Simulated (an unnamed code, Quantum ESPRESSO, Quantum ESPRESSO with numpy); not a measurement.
# Quantum ESPRESSO and the unnamed code on the carriers of TiO2 (invented, CdI2 type), part 3 of 5

Wanted: the same band-edge quantities of TiO2 (invented, CdI2 type) from two programs at one cell.

Quantum ESPRESSO 7.5 and the unnamed code; DFT PBE, scalar-relativistic, plane waves, GBRV ultrasoft pseudopotentials (the session's first sound run).

So far. Step 2 (Ground state, Quantum ESPRESSO): At this level the gap is 2.68 eV on the k-mesh of the self-consistent run, which can miss the band edges. Step 4 (Effective masses, Quantum ESPRESSO): The refined gap is 2.639 eV, 42 meV under the value on the ground-state mesh, which misses an extremum.

## 5. Transport from the interpolated bands, Quantum ESPRESSO

Boltzmann transport with one relaxation time: doping only moves the chemical potential, and τ drops out of the Seebeck and Hall coefficients.

This step: DFT PBE, scalar-relativistic, plane waves, GBRV ultrasoft pseudopotentials (Quantum ESPRESSO with numpy post-processing).

This step gave:

```
hole density-of-states mass at 300 K     : 9.75 m_e, all valleys
electron density-of-states mass at 300 K : 6.7 m_e, all valleys; rough where light
gap used                                 : 2.639 eV
```

Mean of the diagonal. Seebeck coefficient against n-type doping:

```csv
n-type doping (cm^-3),300 K (μV/K),600 K (μV/K),900 K (μV/K)
1.0e17,-908,-1018,-1067
1.0e18,-710,-819,-869
3.0e18,-616,-725,-774
1.0e19,-512,-621,-670
3.0e19,-418,-526,-576
1.0e20,-316,-423,-472
3.0e20,-227,-330,-379
1.0e21,-140,-232,-278
```

Mean of the diagonal. Seebeck coefficient against p-type doping:

```
p-type doping (cm^-3)  300 K (μV/K)  600 K (μV/K)  900 K (μV/K)
               1.0e17           979          1046          1076
               1.0e18           781           848           877
               3.0e18           686           753           782
               1.0e19           582           650           679
               3.0e19           488           555           584
               1.0e20           385           451           480
               3.0e20           292           357           386
               1.0e21           194           254           281
```

Settings: bands on 18×18×8 points, 1506 star functions (5 a point), sums on 96×96×48; no shift of the gap.

## 6. Deformation potentials, Quantum ESPRESSO

Levels of different cells share no zero. Differences between bands need none; single edges are taken against the potential at the nuclei and a deep semicore band.

This step gave:

* modulus for uniform scaling (Voigt): 81.8 GPa
* conduction volume potential: 0.487 eV, from the deepest semicore band
* valence volume potential: 2.909 eV, from the deepest semicore band
* longitudinal constants: 296, 296, 2.2 GPa, along x, y and z of the run's Cartesian frame, ions relaxed
* effective acoustic potentials: 1.53, 3.25 eV, electrons and holes, as the scattering model takes them: the volume part, with a shear part where a uniaxial potential or b and d were obtained; below cubic symmetry the r.m.s. over the strain directions that were run, each counted once
* bulk modulus: 2.2 GPa
* volume deformation potential of the gap: -2.422 eV, dE_gap/dlnV

Central differences at +-0.01; hydro per unit volume strain; mean over a degenerate set; potential at the nuclei: smooth potential under a Gaussian of 0.2 Å, mean over atoms; neither reference gives absolute potentials. Deformation, by row:

```
strain        band     point  kx (Å⁻¹)  ky (Å⁻¹)  kz (Å⁻¹)  dE/d(strain), from the electrostatic potential at the nuclei (eV)  the same from the deepest semicore band (eV)  lowest branch less the mean (eV)  highest branch less the mean (eV)
 hydro  conduction         A         0         0    -0.572                                                             -1.018                                         0.487                                 0                                  0
 hydro  conduction         K    -1.401         0         0                                                             -2.608                                        -1.103                                 -                                  -
 hydro  conduction         L     -1.05     0.606    -0.572                                                              0.683                                         2.188                                 -                                  -
 hydro     valence  Γ-K 0.41     -0.58         0         0                                                              1.404                                         2.909                                 -                                  -
    xx  conduction         A         0         0    -0.572                                                             -1.525                                         0.728                            -2.045                              2.045
    xx  conduction         K    -1.401         0         0                                                             -3.997                                        -1.744                                 -                                  -
    xx  conduction         L     -1.05     0.606    -0.572                                                              1.298                                          3.55                                 -                                  -
    xx  conduction         L         0    -1.213    -0.572                                                              0.479                                         2.732                                 -                                  -
    xx     valence  Γ-K 0.41     -0.58         0         0                                                              2.203                                         4.456                                 -                                  -
    xx     valence  Γ-K 0.41     -0.29    -0.502         0                                                              2.387                                         4.639                                 -                                  -
    zz  conduction         A         0         0    -0.572                                                               0.02                                          0.02                                 0                                  0
    zz  conduction         K    -1.401         0         0                                                              0.176                                         0.176                                 -                                  -
    zz  conduction         L     -1.05     0.606    -0.572                                                              0.033                                         0.034                                 -                                  -
    zz     valence  Γ-K 0.41     -0.58         0         0                                                             -0.433                                        -0.433                                 -                                  -
```

One per cent more volume, by uniform scaling, moves the gap of 2.64 eV by -24 meV.

## 7. Zone-centre phonons and dielectric response, Quantum ESPRESSO

Polar scattering is set by the two dielectric constants and the longitudinal optical modes, which linear response at the zone centre gives.

This step: DFT PBE, scalar-relativistic, plane waves, GBRV ultrasoft pseudopotentials (Quantum ESPRESSO 7.5).

Input file ph.in:

```
phonons
&INPUTPH
  prefix = 'x'
  outdir = './tmp'
  fildyn = 'g.dyn'
  tr2_ph = 1.0d-16
  epsil  = .true.
/
0.000000000 0.000000000 0.000000000
```

Input file scf.in:

```
&CONTROL
  calculation = 'scf'
  prefix      = 'x'
  outdir      = './tmp'
  pseudo_dir  = './pseudo'
  tprnfor     = .true.
  tstress     = .true.
/
&SYSTEM
  ibrav       = 0
  nat         = 3
  ntyp        = 2
  ecutwfc     = 45.0
  ecutrho     = 270.0
  occupations = 'fixed'
  nbnd        = 14
/
&ELECTRONS
  conv_thr         = 1.0d-12
  mixing_beta      = 0.7
  electron_maxstep = 100
/
ATOMIC_SPECIES
 Ti     47.8670  Ti.upf
 O      15.9990  O.upf
CELL_PARAMETERS angstrom
     2.990746813    0.000000000    0.000000000
    -1.495373407    2.590062717    0.000000000
     0.000000000    0.000000000    5.496738145
ATOMIC_POSITIONS crystal
 Ti     0.000000000   0.000000000   0.000000000
 O      0.333333333   0.666666667   0.175730090
 O      0.666666667   0.333333333   0.824269910
K_POINTS automatic
 9 9 6 0 0 0
```

Launch:

```bash
$ OMP_NUM_THREADS=1 mpirun -n 4 ph.x -nk 4 -in ph.in > ph.out
```

What it wrote:

```text
[banner, memory and clock lines left out]
Program PHONON v.7.5

     ./tmp/x.save/

     IMPORTANT: XC functional enforced from input :
     Exchange-correlation= PBE
                           (   1   4   3   4   0   0   0)
     Any further DFT definition will be discarded
     Please, verify this is what you really want

     G-vector sticks info

     Check: negative core charge=   -0.000005

     negative rho (up, down):  1.184E-03 0.000E+00
     Reading collected, re-writing distributed wavefunctions in ./tmp/

     Number and degeneracy of irreps per q-point
       N         xq(1)         xq(2)         xq(3)   N irreps
       1   0.000000000   0.000000000   0.000000000       6
        1   2   1   1   2   2

     Calculation of q =    0.0000000   0.0000000   0.0000000

     phonons

     bravais-lattice index     =            0
     lattice parameter (alat)  =       5.6517  a.u.
     unit-cell volume          =     287.3370 (a.u.)^3
     number of atoms/cell      =            3
     number of atomic types    =            2
     kinetic-energy cut-off    =      45.0000  Ry
     charge density cut-off    =     270.0000  Ry
     convergence threshold     =      1.0E-16
     beta                      =       0.7000
     number of iterations used =            4
     Exchange-correlation= PBE
                           (   1   4   3   4   0   0   0)

     celldm(1)=    5.65169  celldm(2)=    0.00000  celldm(3)=    0.00000
     celldm(4)=    0.00000  celldm(5)=    0.00000  celldm(6)=    0.00000

     crystal axes: (cart. coord. in units of alat)
               a(1) = (  1.0000  0.0000  0.0000 )
               a(2) = ( -0.5000  0.8660  0.0000 )
               a(3) = (  0.0000  0.0000  1.8379 )

     reciprocal axes: (cart. coord. in units 2 pi/alat)
               b(1) = (  1.0000  0.5774 -0.0000 )
               b(2) = (  0.0000  1.1547  0.0000 )
               b(3) = (  0.0000 -0.0000  0.5441 )

     Atoms inside the unit cell:

     Cartesian axes

     site n.  atom      mass           positions (alat units)
        1  Ti     47.8670   tau(    1) = (    0.00000    0.00000    0.00000  )
        2  O      15.9990   tau(    2) = (   -0.00000    0.57735    0.32298  )
        3  O      15.9990   tau(    3) = (    0.50000    0.28868    1.51494  )

     Computing dynamical matrix for
                    q = (   0.0000000   0.0000000   0.0000000 )

     13 Sym.Ops. (with q -> -q+G )

     G cutoff =  218.4545  (  21445 G-vectors)     FFT grid: ( 30, 30, 60)
     G cutoff =  145.6364  (  11721 G-vectors)  smooth grid: ( 25, 25, 45)
     number of k points=    62
                       cart. coord. in units 2pi/alat
        k(    1) = (   0.0000000   0.0000000   0.0000000), wk =   0.0041152
        k(    2) = (   0.0000000   0.0000000   0.0906825), wk =   0.0082305
        k(    3) = (   0.0000000   0.0000000   0.1813649), wk =   0.0082305
        k(    4) = (   0.0000000   0.0000000  -0.2720474), wk =   0.0041152
        k(    5) = (   0.0000000   0.1283001   0.0000000), wk =   0.0246914
        k(    6) = (   0.0000000   0.1283001   0.0906825), wk =   0.0246914
        k(    7) = (   0.0000000   0.1283001   0.1813649), wk =   0.0246914
        k(    8) = (   0.0000000   0.1283001  -0.2720474), wk =   0.0246914
        k(    9) = (   0.0000000   0.2566001   0.0000000), wk =   0.0246914
        k(   10) = (   0.0000000   0.2566001   0.0906825), wk =   0.0246914
        k(   11) = (   0.0000000   0.2566001   0.1813649), wk =   0.0246914
        k(   12) = (   0.0000000   0.2566001  -0.2720474), wk =   0.0246914
        k(   13) = (   0.0000000   0.3849002   0.0000000), wk =   0.0246914
        k(   14) = (   0.0000000   0.3849002   0.0906825), wk =   0.0246914
        k(   15) = (   0.0000000   0.3849002   0.1813649), wk =   0.0246914
        k(   16) = (   0.0000000   0.3849002  -0.2720474), wk =   0.0246914
[...]
k(   55) = (   0.0000000   0.5132002  -0.0906825), wk =   0.0246914
        k(   56) = (   0.0000000   0.5132002  -0.1813649), wk =   0.0246914
        k(   57) = (  -0.1111111   0.3207501  -0.0906825), wk =   0.0493827
        k(   58) = (  -0.1111111   0.3207501  -0.1813649), wk =   0.0493827
        k(   59) = (  -0.1111111   0.4490502  -0.0906825), wk =   0.0493827
        k(   60) = (  -0.1111111   0.4490502  -0.1813649), wk =   0.0493827
        k(   61) = (  -0.2222222   0.5132002  -0.0906825), wk =   0.0493827
        k(   62) = (  -0.2222222   0.5132002  -0.1813649), wk =   0.0493827

     PseudoPot. # 1 for Ti read from file:
     ./pseudo/Ti.upf
     Pseudo is Ultrasoft + core correction, Zval = 12.0
     Using radial grid of  851 points,  6 beta functions with:
                l(1) =   0
                l(2) =   0
                l(3) =   1
                l(4) =   1
                l(5) =   2
                l(6) =   2
     Q(r) pseudized with  6 coefficients,  rinner =    1.000   1.000   1.000
                                                       1.000   1.000

     PseudoPot. # 2 for O  read from file:
     ./pseudo/O.upf
     Pseudo is Ultrasoft + core correction, Zval =  6.0
     Using radial grid of  737 points,  5 beta functions with:
                l(1) =   0
                l(2) =   0
                l(3) =   1
                l(4) =   1
                l(5) =   2
     Q(r) pseudized with  8 coefficients,  rinner =    0.900   0.900   0.900
                                                       0.900   0.900

     Mode symmetry, D_3d (-3m)  point group:

     Electric field:
     Dielectric constant
     Born effective charges as d Force / d E

     Atomic displacements:
     There are    6 irreducible representations

     Representation     1      1 modes -  To be done

     Representation     2      2 modes -  To be done

     Representation     3      1 modes -  To be done

     Representation     4      1 modes -  To be done

     Representation     5      2 modes -  To be done

     Representation     6      2 modes -  To be done

     Alpha used in Ewald sum =   2.6000

     negative rho (up, down):  1.184E-03 0.000E+00

     Electric Fields Calculation

      thresh= 1.000E-02 alpha_mix =  0.700 |ddv_scf|^2 =  8.469E-06

      thresh= 2.910E-04 alpha_mix =  0.700 |ddv_scf|^2 =  4.934E-05

      thresh= 7.024E-04 alpha_mix =  0.700 |ddv_scf|^2 =  5.374E-07

      thresh= 7.330E-05 alpha_mix =  0.700 |ddv_scf|^2 =  4.691E-08

      thresh= 2.166E-05 alpha_mix =  0.700 |ddv_scf|^2 =  2.411E-10

      thresh= 1.553E-06 alpha_mix =  0.700 |ddv_scf|^2 =  2.745E-13

      thresh= 5.239E-08 alpha_mix =  0.700 |ddv_scf|^2 =  4.832E-14

      thresh= 2.198E-08 alpha_mix =  0.700 |ddv_scf|^2 =  4.648E-15

      thresh= 6.818E-09 alpha_mix =  0.700 |ddv_scf|^2 =  4.465E-16

      thresh= 2.113E-09 alpha_mix =  0.700 |ddv_scf|^2 =  9.494E-17

     End of electric fields calculation

          Dielectric constant in cartesian axis

          (       6.187217423       0.000000001       0.000000000 )
          (       0.000000001       6.187217421      -0.000000000 )
          (       0.000000000       0.000000000       2.217444371 )

          Effective charges (d Force / dE) in cartesian axis without acoustic sum rule applied (asr)

           atom    1  Ti    Mean Z*:        5.20822
      Ex  (        7.04135       -0.00000        0.00000 )
      Ey  (       -0.00000        7.04135        0.00000 )
      Ez  (        0.00000        0.00000        1.54198 )
           atom    2  O     Mean Z*:       -2.60608
      Ex  (       -3.52285       -0.00000        0.00000 )
      Ey  (       -0.00000       -3.52285        0.00000 )
      Ez  (        0.00000        0.00000       -0.77253 )
           atom    3  O     Mean Z*:       -2.60608
      Ex  (       -3.52285       -0.00000        0.00000 )
      Ey  (       -0.00000       -3.52285       -0.00000 )
      Ez  (        0.00000        0.00000       -0.77253 )

          Effective charges Sum: Mean:       -0.00393
             -0.00436       -0.00000        0.00000
             -0.00000       -0.00436        0.00000
              0.00000        0.00000       -0.00309

          Effective charges (d Force / dE) in cartesian axis with asr applied:
           atom    1  Ti    Mean Z*:        5.20954
      E*x (        7.04280        0.00000        0.00000 )
      E*y (        0.00000        7.04280        0.00000 )
      E*z (        0.00000        0.00000        1.54301 )
           atom    2  O     Mean Z*:       -2.60477
      E*x (       -3.52140       -0.00000        0.00000 )
      E*y (       -0.00000       -3.52140        0.00000 )
      E*z (        0.00000       -0.00000       -0.77150 )
           atom    3  O     Mean Z*:       -2.60477
      E*x (       -3.52140       -0.00000        0.00000 )
      E*y (       -0.00000       -3.52140       -0.00000 )
      E*z (        0.00000       -0.00000       -0.77150 )

     Representation #   1 mode #   1

     Self-consistent Calculation

      thresh= 1.000E-02 alpha_mix =  0.700 |ddv_scf|^2 =  6.588E-05

      thresh= 8.117E-04 alpha_mix =  0.700 |ddv_scf|^2 =  1.335E-04

      thresh= 1.156E-03 alpha_mix =  0.700 |ddv_scf|^2 =  2.784E-05

      thresh= 5.276E-04 alpha_mix =  0.700 |ddv_scf|^2 =  1.326E-08

      thresh= 1.151E-05 alpha_mix =  0.700 |ddv_scf|^2 =  7.475E-10

      thresh= 2.734E-06 alpha_mix =  0.700 |ddv_scf|^2 =  1.098E-11

[...]
End of self-consistent calculation

     Convergence has been achieved

     Representation #   2 modes #   2   3

     Self-consistent Calculation

[...]
End of self-consistent calculation

     Convergence has been achieved

     Representation #   3 mode #   4

     Self-consistent Calculation

[...]
End of self-consistent calculation

     Convergence has been achieved

     Representation #   4 mode #   5

     Self-consistent Calculation

[...]
End of self-consistent calculation

     Convergence has been achieved

     Representation #   5 modes #   6   7

     Self-consistent Calculation

[...]
thresh= 1.961E-09 alpha_mix =  0.700 |ddv_scf|^2 =  1.215E-17

     End of self-consistent calculation

     Convergence has been achieved

     Representation #   6 modes #   8   9

     Self-consistent Calculation

      thresh= 1.000E-02 alpha_mix =  0.700 |ddv_scf|^2 =  3.569E-06

      thresh= 1.889E-04 alpha_mix =  0.700 |ddv_scf|^2 =  2.311E-07

      thresh= 4.808E-05 alpha_mix =  0.700 |ddv_scf|^2 =  1.883E-09

      thresh= 4.339E-06 alpha_mix =  0.700 |ddv_scf|^2 =  6.385E-12

      thresh= 2.527E-07 alpha_mix =  0.700 |ddv_scf|^2 =  5.790E-14

      thresh= 2.406E-08 alpha_mix =  0.700 |ddv_scf|^2 =  1.603E-15

      thresh= 4.004E-09 alpha_mix =  0.700 |ddv_scf|^2 =  2.116E-17

     End of self-consistent calculation

     Convergence has been achieved

     Number of q in the star =    1
     List of q in the star:
          1   0.000000000   0.000000000   0.000000000

          Dielectric constant in cartesian axis

          (       6.187217423       0.000000001       0.000000000 )
          (       0.000000001       6.187217421      -0.000000000 )
          (       0.000000000       0.000000000       2.217444371 )

          Effective charges (d Force / dE) in cartesian axis without acoustic sum rule applied (asr)

           atom    1  Ti    Mean Z*:        5.20822
      Ex  (        7.04135       -0.00000        0.00000 )
      Ey  (       -0.00000        7.04135        0.00000 )
      Ez  (        0.00000        0.00000        1.54198 )
           atom    2  O     Mean Z*:       -2.60608
      Ex  (       -3.52285       -0.00000        0.00000 )
      Ey  (       -0.00000       -3.52285        0.00000 )
      Ez  (        0.00000        0.00000       -0.77253 )
           atom    3  O     Mean Z*:       -2.60608
      Ex  (       -3.52285       -0.00000        0.00000 )
      Ey  (       -0.00000       -3.52285       -0.00000 )
      Ez  (        0.00000        0.00000       -0.77253 )

          Effective charges Sum: Mean:       -0.00393
             -0.00436       -0.00000        0.00000
             -0.00000       -0.00436        0.00000
              0.00000        0.00000       -0.00309

          Effective charges (d Force / dE) in cartesian axis with asr applied:
           atom    1  Ti    Mean Z*:        5.20954
      E*x (        7.04280        0.00000        0.00000 )
      E*y (        0.00000        7.04280        0.00000 )
      E*z (        0.00000        0.00000        1.54301 )
           atom    2  O     Mean Z*:       -2.60477
      E*x (       -3.52140       -0.00000        0.00000 )
      E*y (       -0.00000       -3.52140        0.00000 )
      E*z (        0.00000       -0.00000       -0.77150 )
           atom    3  O     Mean Z*:       -2.60477
      E*x (       -3.52140       -0.00000        0.00000 )
      E*y (       -0.00000       -3.52140       -0.00000 )
      E*z (        0.00000       -0.00000       -0.77150 )

     Diagonalizing the dynamical matrix

     q = (    0.000000000   0.000000000   0.000000000 )

 **************************************************************************
     freq (    1) =       0.030785 [THz] =       1.026866 [cm-1]
     freq (    2) =       0.030785 [THz] =       1.026866 [cm-1]
     freq (    3) =       0.261551 [THz] =       8.724390 [cm-1]
     freq (    4) =       3.439754 [THz] =     114.737859 [cm-1]
     freq (    5) =       3.439754 [THz] =     114.737859 [cm-1]
     freq (    6) =      14.394237 [THz] =     480.140071 [cm-1]
     freq (    7) =      14.394237 [THz] =     480.140072 [cm-1]
     freq (    8) =      16.895315 [THz] =     563.567047 [cm-1]
     freq (    9) =      17.304406 [THz] =     577.212841 [cm-1]
 **************************************************************************

     Mode symmetry, D_3d (-3m)  point group:

     freq (   1-   2) =          1.0  [cm-1]   --> E_u  L_3'       I
     freq (   3-   3) =          8.7  [cm-1]   --> A_2u L_2'       I
     freq (   4-   5) =        114.7  [cm-1]   --> E_u  L_3'       I
     freq (   6-   7) =        480.1  [cm-1]   --> E_g  L_3        R
     freq (   8-   8) =        563.6  [cm-1]   --> A_2u L_2'       I
     freq (   9-   9) =        577.2  [cm-1]   --> A_1g L_1        R
```

ε∞:

```
6.19 0.00 0.00
0.00 6.19 0.00
0.00 0.00 2.22
```

[end of part 3 of 5]

[Launcher and loader lines and one remark on files are left out of these logs.]

[Logs are printed without paths, hosts, clocks, repeated set-up lines and the standing remarks that a program may print on its own settings, such as how far it seeks lower states.]

[Hosts, paths, dates, database ids (printed as entryN), source tags and the programs' standing remarks are cut or masked in the printed files.]
